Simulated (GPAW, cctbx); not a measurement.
# Nb3Si: deformation density and structure factors from DFT

Aim: compute the bonding part of the density of Nb3Si, find which reflections carry it, and see how it biases an ordinary refinement.

The structure was built from the Cu3Au structure type, with a starting volume within about 10 % of a database entry's, and then relaxed; it need not be the stable form. All numbers below are calculated.

## 1. Find the equilibrium geometry

The density hangs on the geometry, so cell and atoms are relaxed first, with the symmetry held. The cutoff is set higher than for the density because stress converges slowly with plane waves.

Settings: GPAW 26.7.0, PBE, 570 eV, 5×5×5 k-points, Fermi–Dirac width 0.1 eV, BFGS to 0.03 eV/Å.

```text
cell
1.0
     4.057423794    0.000000000    0.000000000
     0.000000000    4.057423794    0.000000000
     0.000000000    0.000000000    4.057423794
Si Nb
1 3
Direct
0.000000000 0.000000000 0.000000000
0.000000000 0.500000000 0.500000000
0.500000000 0.000000000 0.500000000
0.500000000 0.500000000 0.000000000
```

```console
$ OMP_NUM_THREADS=1 mpirun -n 4 gpaw python run.py > gpaw.log
```

```text
BFGS:    0      -37.583643        0.089516
BFGS:    1      -37.583969        0.072346
BFGS:    2      -37.584600        0.004173
cell  4.0642 4.0642 4.0642  90.00 90.00 90.00
volume 67.131 A^3, largest force 0.000 eV/A, largest stress 0.04 GPa
```

After 2 steps the volume has changed by +0.5 % and the energy by -0.001 eV; the largest stress left is 0.04 GPa. It took 22 s on 4 cores of Arm Neoverse N1 (shared host), peak memory 0.69 GiB.

Relaxed structure: Pm-3m (no. 221), a = 4.0642 Å, b = 4.0642 Å, c = 4.0642 Å, α = 90.00°, β = 90.00°, γ = 90.00°.

| atom | mult. | x | y | z |
| --- | --- | --- | --- | --- |
| Nb1 | 3 | 0 | 1/2 | 1/2 |
| Si1 | 1 | 0 | 0 | 0 |

## 2. The all-electron density

X-rays see the whole electron density, so the PAW density is rebuilt with its core regions. Subtracting spherical free atoms from the same code cancels the cores and leaves the deformation density Δρ, the part due to bonding.

Settings: PBE, 450 eV, 6×6×6 k-points, Fermi–Dirac width 0.1 eV; primitive cell of 4 atoms.

```console
$ OMP_NUM_THREADS=1 mpirun -n 4 gpaw python run.py > gpaw.log
```

```text
|iter:   1|       0s |  -39.486793 | +0.22 |       |
|iter:   2|       1s |  -39.079942 | -1.84 | -1.01 |
|iter:   3|       1s |  -37.447799 | -0.49 | -1.04 |
...
|iter:   7|       4s |  -37.424401c| -5.23 | -3.43 |
|iter:   8|       4s |  -37.424397c| -6.55 | -3.98 |
|iter:   9|       5s |  -37.424398c| -7.53c| -4.61c|
```

```text
grid (40, 40, 40)  electrons 137.000  moved by bonding 1.398 e
deformation density beyond 0.5 A of the nuclei: max 0.073, min -0.312 e/A^3
atom        x       y       z   Voronoi charge  moment
Nb1    0.0000  0.5000  0.5000      0.095       0.00
Nb2    0.5000  0.0000  0.5000      0.095       0.00
Nb3    0.5000  0.5000  0.0000      0.095       0.00
Si4    0.0000  0.0000  0.0000     -0.286       0.00
mean inner potential of superposed free atoms 26.834 V
total magnetic moment 0.000 muB
```

Deformation density in a plane through the shortest contact of the Nb atom at the origin, in 0.01 e/Å³ (clipped at ±99); x from -1.6 to 4.5 Å, y from 2.4 down to -2.4 Å:

```text
  3   2  -7  -6   3 -29 -11   3   3 -11 -29   3  -6  -7   2   3
  2   1  -3  -4   0  -9  -2   4   4  -2  -9   0  -4  -3   1   2
  2   2   2   3   5   4   4   5   5   4   4   5   3   2   2   2
  2   2   1   3   4   3   3   5   5   3   3   4   3   1   2   2
  2   1  -5  -5   0 -12  -4   4   4  -4 -12   0  -5  -5   1   2
  3   2  -6  -4   . -30 -10   3   3 -10 -30   .  -4  -6   2   3
  5   4   0   .   .   .   0   5   5   0   .   .   .   0   4   5
  4   3 -12 -30   .  -5  -5   3   3  -5  -5   . -30 -12   3   4
  4   3  -6 -12   1  -6  -4   1   1  -4  -6   1 -12  -6   3   4
  5   5   3   3   4   2   1   2   2   1   2   4   3   3   5   5
  5   5   4   4   5   3   2   2   2   2   3   5   4   4   5   5
  4   3  -3  -8   0  -5  -3   1   1  -3  -5   0  -8  -3   3   4
  4   3 -13 -29   5  -7  -6   2   2  -6  -7   5 -29 -13   3   4
```

Atoms in or within 0.15 Å of the plane: Nb (0.0, 0.0), Nb (2.9, 0.0) Å. Dots mark points within about 0.45 Å of a nucleus; large values next to them are atomic features.

Si gains most (-0.29 e) and Nb loses most (+0.10 e), as electronegativity suggests. Such charges fall far short of formal ones, since overlapping free atoms already put density on their neighbours. Along the shortest contact from the Nb atom at the map's origin, Nb–Nb at 2.87 Å, Δρ is +0.06 e/Å³ at the midpoint: a modest build-up. At the midpoints of other shortest contacts it is +0.01 (Nb–Si, 2.87 Å) e/Å³. Point values carry grid noise of about 0.01 e/Å³. The run needed 9 iterations, 12 s.

## 3. From the density to structure factors

The Fourier components of Δρ, added to those of the free atoms, give the static X-ray structure factors; the Mott–Bethe relation turns them into the Fourier components V of the potential that fast electrons feel.

```text
static structure factors of the conventional cell: F in electrons, V (Mott-Bethe) in volts
   h  k  l      d  |F| table  |F| free   |F| DFT   change   |V| free  |V| DFT  change %
   0  1  0  4.0642    24.881    24.830    24.773   -0.057     2.448    2.511      2.6
   0  1  1  2.8738    23.415    23.376    23.105   -0.271     2.044    2.196      7.5
   1  1  1  2.3465   104.406   104.341   103.681   -0.661    12.277   12.526      2.0
   0  2  0  2.0321    99.195    99.115    98.455   -0.659    10.682   10.867      1.7
   0  2  1  1.8176    20.258    20.244    20.133   -0.111     1.524    1.549      1.6
   1  2  1  1.6592    19.447    19.457    19.561    0.104     1.418    1.398     -1.4
   0  2  2  1.4369    85.209    85.305    85.532    0.227     7.288    7.256     -0.4
   1  2  2  1.3547    17.569    17.635    17.850    0.215     1.174    1.147     -2.3
   0  3  0  1.3547    17.569    17.635    17.851    0.216     1.174    1.146     -2.3
   0  3  1  1.2852    17.094    17.167    17.216    0.049     1.109    1.103     -0.5
   1  3  1  1.2254    78.535    78.676    78.819    0.144     5.980    5.965     -0.2
   2  2  2  1.1732    76.733    76.863    77.125    0.261     5.652    5.627     -0.4
   0  3  2  1.1272    15.988    16.052    16.016   -0.036     0.950    0.953      0.3
   1  3  2  1.0862    15.699    15.754    15.693   -0.061     0.906    0.911      0.5
```

The largest X-ray change is -0.66 e on 111, 0.6 % of |F|. For electrons V goes as (Z − F)/g², so a change of F counts against Z − F, which is small at low angle and wherever the atoms' terms cancel: |V| of 011 moves by +7.5 % (2.04 to 2.20 V) against -1.2 % in |F|. The last three rows still change by up to 0.26 e, so the effect has not died out in this range. The tabulated Hartree–Fock atoms differ from the free DFT atoms by up to 0.14 e, so the choice of reference atom matters too.

## 4. How cheap can the run be?

Cutoff and k-mesh: one is changed at a time, to find what the result needs.

```
         run  ΔF 111 (e)  ΔF 020 (e)  ΔF 011 (e)  q(Si) (e)  moved (e)   time
450 eV 6×6×6      -0.661      -0.659      -0.271     -0.286      1.398   12 s
250 eV 6×6×6      -0.671      -0.667      -0.275     -0.287      1.433  9.1 s
350 eV 6×6×6      -0.663      -0.660      -0.271     -0.287      1.408   12 s
750 eV 6×6×6      -0.662      -0.659      -0.271     -0.286      1.394   26 s
450 eV 2×2×2      -0.621      -0.739      -0.297     -0.343      1.496  9.5 s
450 eV 3×3×3      -0.664      -0.657      -0.289     -0.294      1.404  9.2 s
```

Within 0.01 e of the base on all three: 350 eV 6×6×6 and 750 eV 6×6×6. The largest error, 0.080 e, comes with 450 eV 2×2×2. Times are from shared hosts.

## 5. Refining ordinary atoms against data with bonding

Routine crystallography fits spherical atoms. To see the bias, intensities are simulated from tabulated atoms plus the DFT change ΔF, so that bonding alone can misfit (2300 reflections of the full sphere, merged to the counts below, to 0.5 Å, 1.5 % proportional noise plus counting noise, assumed isotropic U as listed, Δρ smeared by the mean U) and refined with cctbx over different ranges.

```
                    range  data      R1  GooF  U Nb1 (true 0.0064)  U Si1 (true 0.0092)  largest shift (Å)  Δρ max, min (e/Å³)
                 all data    85  0.0034  1.27               0.0064               0.0091             0.0000         0.21, -0.22
 low resolution, d > 0.84    23  0.0040  1.69               0.0062               0.0089             0.0000         0.14, -0.14
     high order, d < 0.75    53  0.0027  1.02               0.0063               0.0091             0.0000         0.13, -0.20
occupancies free, d > 0.7    36  0.0035  1.46               0.0063               0.0085             0.0000         0.11, -0.18
```

With all data GooF is 1.27, diluted by the many high-angle data; the misfit shows at low resolution; the top residual peak, near noise level, lies 2.03 Å from Nb and 2.03 Å from Nb. No U is off by more than 3 s.u. at low resolution. Symmetry fixes every coordinate, so the shifts are zero by construction. With Nb1 held at 1 and the scale free, the other occupancies refine to Si1 0.992(0.007), within three s.u. of full.

## 6. Answer

Bonding moves 1.40 e in the primitive cell of Nb3Si and changes the structure factors of the conventional cell in the table above by at most 0.66 e (111, 0.6 %), and among reflections above 2 % of the strongest by up to 1.2 % (030). The shortest bond, Nb–Nb, has Δρ = +0.06 e/Å³ at its midpoint. Within 0.01 e of the base on all three: 350 eV 6×6×6 and 750 eV 6×6×6. The largest error, 0.080 e, comes with 450 eV 2×2×2. With all data GooF is 1.27, diluted by the many high-angle data. Limits: static density, frozen cores, no spin–orbit coupling.

[Outputs are excerpts: Python notices, other lines and further rows are left out; steps that failed or that the build refused (PBEsol, TPSS) are not shown.]

[Logs are printed without paths, hosts, clocks, repeated set-up lines and the standing remarks that a program may print on its own settings, such as how far it seeks lower states.]
